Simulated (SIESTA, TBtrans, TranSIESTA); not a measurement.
# Transport through Au(111) with the stacking steps - - -, part 4 of 4

A study of how the conductance of Au(111) with the stacking steps - - - changes with the level of theory. The current runs along the third cell vector; the first and last atoms are layers of the leads.

SIESTA 5.4.2, TranSIESTA 5.4.2 and TBtrans 5.4.2; PBE, numerical atomic orbitals (DZP), PseudoDojo norm-conserving files converted to PSML; other levels are named step by step (the session's first sound run).

So far, transmission at the Fermi level: step 4 (T(E) at 0 V, case PBE, DZP) 0.795; step 6 (transmission at zero bias, case functional LDA) 0.794; step 8 (transmission at zero bias, case energy shift 0.02 Ry) 0.791; step 10 (T(E) at 0 V, case basis TZP, energy shift 0.002 Ry) 0.797; step 12 (T(E) at 0 V, case basis SZP) 0.793.

**15. The junction at zero bias**

This step: PBE, numerical atomic orbitals (DZP), PseudoDojo norm-conserving files converted to PSML; open system by non-equilibrium Green functions (TranSIESTA 5.4.2).

System of this step: Au(111) with the stacking steps - - -. The cell holds 15 atoms: 15 Au. Its edges and angles: a = 2.949 Å, b = 2.949 Å, c = 36.113 Å, α = 90.0°, β = 90.0°, γ = 60.0°. Regions: left electrode layer, 3 atoms (3 Au); scattering region, 9 atoms (9 Au); right electrode layer, 3 atoms (3 Au). The structure's axis is c.

Changed here: lead nz 4, SCF mesh 5×5×2. The lead's k-mesh fixes its Fermi level. The electrode was run again at this level first.

DEV.fdf reads:

```
SystemLabel DEV
NumberOfAtoms 15
NumberOfSpecies 1
%block ChemicalSpeciesLabel
  1 79 Au
%endblock ChemicalSpeciesLabel
LatticeConstant 1.0 Ang
%block LatticeVectors
  2.948635 0.000000 0.000000
  1.474318 2.553593 0.000000
  0.000000 0.000000 36.113259
%endblock LatticeVectors
AtomicCoordinatesFormat Ang
%block AtomicCoordinatesAndAtomicSpecies
  0.000000 0.000000 1.203775 1
  1.474318 0.851198 3.611326 1
  2.948635 1.702395 6.018877 1
  0.000000 0.000000 8.426427 1
  1.474318 0.851198 10.833978 1
  2.948635 1.702395 13.241528 1
  1.474318 0.851198 15.649079 1
  0.000000 0.000000 18.056630 1
  2.948635 1.702395 20.464180 1
  0.000000 0.000000 22.871731 1
  1.474318 0.851198 25.279282 1
  2.948635 1.702395 27.686832 1
  0.000000 0.000000 30.094383 1
  1.474318 0.851198 32.501933 1
  2.948635 1.702395 34.909484 1
%endblock AtomicCoordinatesAndAtomicSpecies
XC.Functional GGA
XC.Authors PBE
PAO.BasisSize DZP
PAO.EnergyShift 0.01 Ry
PAO.SplitNorm 0.15
Mesh.Cutoff 300 Ry
ElectronicTemperature 300 K
Spin non-polarized
MaxSCFIterations 200
SCF.MustConverge true
SCF.DM.Tolerance 0.002
SCF.H.Tolerance 0.03 eV
TS.SCF.DM.Tolerance 0.0001
TS.SCF.H.Tolerance 2.205e-04 Ry
SCF.Mixer.Method Pulay
SCF.Mixer.Weight 0.05
SCF.Mixer.History 10
WriteMullikenPop 1
%block kgrid.MonkhorstPack
  5 0 0 0.0
  0 5 0 0.0
  0 0 2 0.0
%endblock kgrid.MonkhorstPack
%block TS.Elecs
  Left
  Right
%endblock TS.Elecs
%block TS.Elec.Left
  HS ELEC.TSHS
  DM-init bulk
  chemical-potential Left
  semi-inf-direction -A3
  electrode-position 1
  bulk true
  Eta 0.0001 eV
  Out-of-core true
  tbt.Out-of-core false
%endblock TS.Elec.Left
%block TS.Elec.Right
  HS ELEC.TSHS
  DM-init bulk
  chemical-potential Right
  semi-inf-direction +A3
  electrode-position end -1
  bulk true
  Eta 0.0001 eV
  Out-of-core true
  tbt.Out-of-core false
%endblock TS.Elec.Right
%block TS.ChemPots
  Left
  Right
%endblock TS.ChemPots
%block TS.ChemPot.Left
  mu V/2
  contour.eq
    begin
      C-Left
      T-Left
    end
%endblock TS.ChemPot.Left
%block TS.Contour.C-Left
  part circle
  from -130.0 eV + V/2 to -10 kT + V/2
  points 40
  method g-legendre
%endblock TS.Contour.C-Left
%block TS.Contour.T-Left
  part tail
  from prev to inf
  points 10
  method g-fermi
%endblock TS.Contour.T-Left
%block TS.ChemPot.Right
  mu -V/2
  contour.eq
    begin
      C-Right
      T-Right
    end
%endblock TS.ChemPot.Right
%block TS.Contour.C-Right
  part circle
  from -130.0 eV - V/2 to -10 kT - V/2
  points 40
  method g-legendre
%endblock TS.Contour.C-Right
%block TS.Contour.T-Right
  part tail
  from prev to inf
  points 10
  method g-fermi
%endblock TS.Contour.T-Right
TS.Elecs.Neglect.Principal true
TS.Contours.Eq.Pole 2.5 eV
%block TS.Contours.nEq
  neq
%endblock TS.Contours.nEq
%block TS.Contour.nEq.neq
  part line
  from -|V|/2 - 5 kT to |V|/2 + 5 kT
  delta 0.02 eV
  method mid-rule
%endblock TS.Contour.nEq.neq
Diag.ParallelOverK true
SaveElectrostaticPotential true
DM.UseSaveDM true
SolutionMethod transiesta
TS.Voltage 0 eV
TS.SCF.dQ.Converge false
TS.Contours.nEq.Eta 0.005 eV
```

Run with:

```
OMP_NUM_THREADS=1 mpirun -n 4 siesta DEV.fdf > dzp.v0.scf0.out
```

Output:

```text
[set-up: chosen lines alone; mixer, timer, moment and ruler lines and repeats of a warning are left out throughout]
                           *  WELCOME TO SIESTA  *
reinit: Reading from file DEV.fdf
reinit: System Label: DEV
Semicore shell(s) with  8 electrons included in the valence for Au
# WARNING: This information might be incomplete!
siesta: System type = bulk
initatomlists: Number of atoms, orbitals, and projectors:     15   285   375
redata: Spin configuration                          = none
redata: Mesh Cutoff                                 =   300.0000 Ry
redata: Max. number of SCF Iter                     =      200
Total number of electrons:   285.000000
siesta: k-grid: Number of k-points = 28
Electrode: Left has very few k-points in the semi-infinite direction, at least 20 is recommended.
ts: Voltage                                         =    0.0000 Volts
ts: Electronic temperature                          =  300.000000 K
ts: Solution method                                 =    BTD
ts:           >> Electrodes <<
ts: >> Left
ts:   Semi-infinite direction for electrode         = negative wrt. E3
ts:   Chemical shift                                =    0.000000 eV
ts:   Electronic temperature                        =  300.000000 K
ts:   Bulk H, S in electrode region                 =    T
ts: >> Right
ts:   Semi-infinite direction for electrode         = positive wrt. E3
ts:   Chemical shift                                =    0.000000 eV
ts:   Electronic temperature                        =  300.000000 K
ts:   Bulk H, S in electrode region                 =    T
ts:            >> Residual contour <<
ts:    Number of poles                              =   16
ts:          >> Equilibrium contour <<
 Left principal cell is perfect!
 Right principal cell is perfect!
Attempting to read DM, EDM from TSDE file... Failed...
Attempting to read DM from file... Failed...
transiesta: Initialization run using siesta
InitMesh: MESH = 30 x 30 x 384 = 345600
InitMesh: Mesh cutoff (required, used) =   300.000   312.486 Ry
[...]
iscf     Eharris(eV)        E_KS(eV)     FreeEng(eV)     dDmax    Ef(eV) dHmax(eV)
   scf:    1   -60351.493732   -60423.280890   -60423.286956  1.779594  0.504285 14.704687
   scf:    2   -60443.551543   -60433.980037   -60433.986938  0.118297  0.184396 24.545098
   scf:    3   -60423.305805   -60428.976961   -60428.983804  0.047035  0.410896 39.875041
   scf:    4   -60494.266103   -60473.087004   -60473.096764  0.686314 -2.480184  1.625364
   scf:    5   -60473.234403   -60473.221543   -60473.235618  0.043401 -2.677884  0.444722
   scf:    6   -60473.234723   -60473.229242   -60473.242784  0.007161 -2.706618  0.387853
   scf:    7   -60473.230888   -60473.231992   -60473.245029  0.007845 -2.706105  0.612143
   scf:    8   -60473.232201   -60473.233213   -60473.246402  0.005247 -2.766513  0.173041
   scf:    9   -60473.215674   -60473.226419   -60473.239694  0.006471 -2.835425  0.618964
   scf:   10   -60473.231214   -60473.234193   -60473.245952  0.013480 -2.840612  0.200150
   scf:   11   -60473.238404   -60473.236594   -60473.248693  0.003631 -2.844634  0.102623
   scf:   12   -60473.237403   -60473.237149   -60473.249418  0.002828 -2.843494  0.029010
   scf:   13   -60473.237069   -60473.237141   -60473.249505  0.001304 -2.844655  0.055832
   scf:   14   -60473.237121   -60473.237143   -60473.249525  0.000624 -2.845049  0.021393
SCF Convergence by DM+H criterion
max |DM_out - DM_in|         :     0.0006236062
max |H_out - H_in|      (eV) :     0.0213934837
SCF cycle converged after 14 iterations
[...]
*  WELCOME TO TRANSIESTA  *
[...]
transiesta: Initializing bulk DM in electrodes.
[...]
transiesta: Charge distribution, target =    285.00000
Total charge                  [Q]  :    285.00027
Device                        [D]  :    170.57253
Left                          [E1] :    56.57330
Left                 / device [C1] :     0.42680
Right                         [E2] :    56.57330
Right                / device [C2] :     0.42764
Other                         [O]  :      0.42670
Excess charge                [dQ]  :  2.67460E-04
ts-q:         D        E1        C1        E2        C2         dQ
ts-q:   170.704    56.573     0.341    56.573     0.341 -0.404E-01
[...]
iscf     Eharris(eV)        E_KS(eV)     FreeEng(eV)     dDmax    Ef(eV) dHmax(eV)
ts-scf:    1   -67796.351682   -67799.609679   -67799.609679  0.061300 -2.845049 11.496113
ts-q:   170.136    56.573     0.344    56.573     0.347 -0.599E+00
ts-scf:    2   -67785.364317   -67797.827910   -67797.827910  0.093519 -2.845049 23.444401
ts-q:   170.573    56.573     0.410    56.573     0.409 -0.342E-01
ts-scf:    3   -67806.460113   -67801.759256   -67801.759256  0.054155 -2.845049  5.170483
ts-q:   170.602    56.573     0.396    56.573     0.400 -0.281E-01
ts-scf:    4   -67801.315145   -67801.578108   -67801.578108  0.013761 -2.845049  0.500326
ts-q:   170.601    56.573     0.401    56.573     0.398 -0.267E-01
ts-scf:    5   -67801.645808   -67801.613437   -67801.613437  0.003275 -2.845049  0.521106
ts-q:   170.596    56.573     0.405    56.573     0.405 -0.209E-01
ts-scf:    6   -67801.895226   -67801.752116   -67801.752116  0.004430 -2.845049  0.104503
ts-q:   170.594    56.573     0.412    56.573     0.412 -0.881E-02
ts-scf:    7   -67802.135842   -67801.936977   -67801.936977  0.004237 -2.845049  0.098211
ts-q:   170.589    56.573     0.409    56.573     0.410 -0.184E-01
ts-scf:    8   -67801.770846   -67801.860100   -67801.860100  0.002337 -2.845049  0.059829
ts-q:   170.590    56.573     0.412    56.573     0.412 -0.122E-01
ts-scf:    9   -67802.018414   -67801.935456   -67801.935456  0.001581 -2.845049  0.050005
ts-q:   170.584    56.573     0.403    56.573     0.403 -0.374E-01
ts-scf:   10   -67801.348482   -67801.659091   -67801.659091  0.006747 -2.845049  0.648814
ts-q:   170.586    56.573     0.408    56.573     0.408 -0.250E-01
ts-scf:   11   -67801.974100   -67801.810056   -67801.810056  0.003289 -2.845049  0.246636
ts-q:   170.591    56.573     0.412    56.573     0.412 -0.113E-01
ts-scf:   12   -67802.092893   -67801.943820   -67801.943820  0.002811 -2.845049  0.098543
ts-q:   170.589    56.573     0.412    56.573     0.412 -0.143E-01
ts-scf:   13   -67801.909113   -67801.928311   -67801.928311  0.000391 -2.845049  0.001619
ts-q:   170.589    56.573     0.412    56.573     0.412 -0.143E-01
ts-scf:   14   -67801.927907   -67801.928124   -67801.928124  0.000022 -2.845049  0.002349
SCF Convergence by DM+H criterion
max |DM_out - DM_in|         :     0.0000224597
max |H_out - H_in|      (eV) :     0.0023494784
     Q(TS) - Q(dev)          :    -0.0143157128
SCF cycle converged after 14 iterations
[...]
siesta: E_KS(eV) =           -60472.8194
[...]
Max    0.386729    constrained
[...]
Max    0.386729    constrained
[...]
transiesta: Charge distribution, target =    285.00000
Total charge                  [Q]  :    284.98568
Device                        [D]  :    170.58881
Left                          [E1] :    56.57330
Left                 / device [C1] :     0.41162
Right                         [E2] :    56.57330
Right                / device [C2] :     0.41195
Other                         [O]  :      0.42670
Excess charge                [dQ]  : -1.43157E-02
[...]
siesta: Final energy (eV):
siesta:  Band Struct. =   -9743.344981
siesta:       Kinetic =   17327.631876
siesta:       Hartree =   10745.586356
siesta:         Edftu =       0.000000
siesta:       Eso     =       0.000000
siesta:    Ext. field =       0.000000
siesta:         Exch. =  -10005.520076
siesta:         Corr. =    -618.694760
siesta:     Bulk bias =       0.000000
siesta:   Exch.-corr. =  -10624.214836
siesta:  Ion-electron =  -40938.958555
siesta:       Ion-ion =  -36982.864226
siesta:       Ekinion =       0.000000
siesta: D3 dispersion =       0.000000
siesta:         Total =  -60472.819386
ts:         E-dN  =       0.000000
ts:     Band Stru =   -5834.963080
ts:       Kinetic =   10402.982219
ts:      Ion-elec =  -41343.417635
ts:         Total =  -67801.928124
siesta:         Fermi =      -2.845049
siesta: Atomic forces (eV/Ang):
siesta:      1    0.000000    0.000000    0.008664
siesta:      2   -0.000000   -0.000001   -0.037335
siesta:      3    0.000000    0.000001   -0.367016
siesta:      4    0.000000    0.000000    0.386729
siesta:      5   -0.000001   -0.000001   -0.019947
siesta:      6   -0.000005   -0.000002    0.012270
siesta:      7   -0.000000   -0.000001    0.024694
siesta:      8    0.000000    0.000000   -0.035731
siesta:      9    0.000006    0.000003    0.012443
siesta:     10    0.000000    0.000000    0.015611
siesta:     11   -0.000001   -0.000001   -0.013928
siesta:     12   -0.000000    0.000000   -0.378273
siesta:     13    0.000000    0.000000    0.363294
siesta:     14   -0.000000   -0.000001    0.037842
siesta:     15    0.000001    0.000001   -0.008662
siesta: ----------------------------------------
siesta:    Tot    0.000001    0.000001    0.000656
[...]
WARNING: BASIS_ENTHALPY and BASIS_HARRIS_ENTHALPY files are deprecated. They will be removed in future releases.
[...]
Mulliken Atomic Populations:
Atom #   charge [q] valence [e]  Species
     1    -0.000015   19.000015  Au
     2     0.000148   18.999852  Au
     3     0.007404   18.992596  Au
     4    -0.004222   19.004222  Au
     5     0.007841   18.992159  Au
     6    -0.012409   19.012409  Au
     7     0.007924   18.992076  Au
     8     0.007749   18.992251  Au
     9    -0.012318   19.012318  Au
    10     0.007615   18.992385  Au
    11     0.001472   18.998528  Au
    12    -0.004247   19.004247  Au
    13     0.007239   18.992761  Au
    14     0.000150   18.999850  Au
    15    -0.000015   19.000015  Au
--------------------
 Total     0.014316
[...]
Job completed
Job completed
```

The job ended after 37 s (4 MPI ranks of Arm Neoverse V1, shared host; peak memory 0.82 GiB).

The run finished with changed settings (lead_nz = 4 and scf_mesh = [5, 5, 2]); it serves as a test.

Side by side:

```csv
quantity,this run,sound run,difference
excess charge of the open region (e),-0.0143,0.0032,-0.0175
```

**16. T(E) at 0 V**

This step: PBE, numerical atomic orbitals (DZP), PseudoDojo norm-conserving files converted to PSML; open system by non-equilibrium Green functions (TBtrans 5.4.2).

TBT.fdf reads:

```
TS.Voltage 0 eV
%block TBT.k
  18 0 0 0.0
  0 18 0 0.0
  0 0 1 0.0
%endblock TBT.k
%block TBT.Contour.line
  from -1.02 eV to 1.02 eV
  delta 0.04 eV
  method mid-rule
%endblock TBT.Contour.line
TBT.T.Bulk true
TBT.DOS.Gf true
TBT.T.Eig 0
TBT.Elecs.Eta 0.0001 eV
%include DEV.fdf
```

Run with:

```
OMP_NUM_THREADS=1 mpirun -n 4 tbtrans TBT.fdf > dzp.v0.tbt0.out
```

Output:

```text
[set-up: chosen lines alone; mixer, timer, moment and ruler lines and repeats of a warning are left out throughout]
                           *  WELCOME TO TBtrans  *
reinit: Reading from file TBT.fdf
reinit: System Label: DEV
tbt: Number of transport k-points = 164
tbt: Electronic temperature (reference)             =  300.0000 K
tbt: No applied bias
tbt:           >> Electrodes <<
tbt: >> Left
tbt:   Chemical shift                               =    0.000000 eV
tbt:   Electronic temperature                       =  300.000000 K
tbt:   Electrode self-energy imaginary Eta          =  0.1000E-03 eV
tbt: >> Right
tbt:   Chemical shift                               =    0.000000 eV
tbt:   Electronic temperature                       =  300.000000 K
tbt:   Electrode self-energy imaginary Eta          =  0.1000E-03 eV
ts:              >> TBtrans contour <<
 Left principal cell is perfect!
 Right principal cell is perfect!
Region (9): [A]-device
  [ 4 -- 12 ]
  [ 1 -- 3 ]
  [ 4 -- 5 ]
  [ 13 -- 15 ]
  [ 11 -- 12 ]
Region (6): [TRI] device region
tbt: [memory] sum of electrode and sparse: 3.746 MB
tbt: Estimated file size of DEV.TBT.nc: 9.198 MB
[...]
Currents (ensure entire Fermi function window):
Left -> Right, V [V] / I [A]:  0.00000     V /  0.00000     A
Left -> Right, V [V] / P [W]:  0.00000     V /  0.00000     W
```

It took 56 s on 4 MPI ranks; peak memory 0.21 GiB.

The run finished with changed settings (lead_nz = 4 and scf_mesh = [5, 5, 2]); it serves as a test.

The two runs compared:

```csv
quantity,this run,sound run,difference
transmission at the Fermi level,0.79340,0.79485,-0.00144
open channels of the lead,0.80532,0.80530,2.2e-5
conductance (G₀),0.79003,0.79390,-0.00387
conductance per area (S/m²),8.130e14,8.169e14,-4.0e12
```

**17. Results**

```json
{
 "conductance, PBE, DZP": "0.794 G₀",
 "conductance, functional LDA": "0.793 G₀",
 "conductance, energy shift 0.02 Ry": "0.791 G₀",
 "conductance, basis TZP, energy shift 0.002 Ry": "0.795 G₀",
 "conductance, basis SZP": "0.792 G₀"
}
```

What this shows: The conductance is 0.794 G0 by PBE, DZP and spans 0.791 (energy shift 0.02 Ry) to 0.795 G0 (basis TZP, energy shift 0.002 Ry) over the 5 levels of the ladder counted here; side tests aren't counted. So the choice moves it by 0.63 %; the share of each level's own lead channels that is reflected runs from 1.2 to 1.8 %. In the case PBE, DZP the junction passes 99 % of what the lead's channels allow, close to ballistic. Among rungs that give a conductance the cost spans 5.6 to 45 core-minutes on shared hosts, where costs within about 30 % count as alike and the number of cycles enters too; among the ladder's rungs the cheapest within 10 % of the conductance by PBE, DZP is basis SZP, a match at the Fermi level that need not hold over the whole curve. The geometry stands as built, unrelaxed. The transverse mesh and the energy step were not refined, so the conductance is not shown to be converged. TranSIESTA warns that the electrodes have fewer than the 20 k-points along the current that it recommends. Spin-orbit coupling is left out. Of the session's 19 records, 4 are not shown: repeated electrode runs and relaxations, cycles of the same form as earlier ones, some side tests of settings, or summaries that rest on unsound runs.

[Logs are printed without paths, hosts, clocks, repeated set-up lines and the standing remarks that a program may print on its own settings, such as how far it seeks lower states.]

[Hosts, paths, dates, database ids (printed as entryN), source tags and the programs' standing remarks are cut or masked in the printed files.]

[The hand estimate by Mott's formula is printed only where it lies within 25 % of the full integral.]
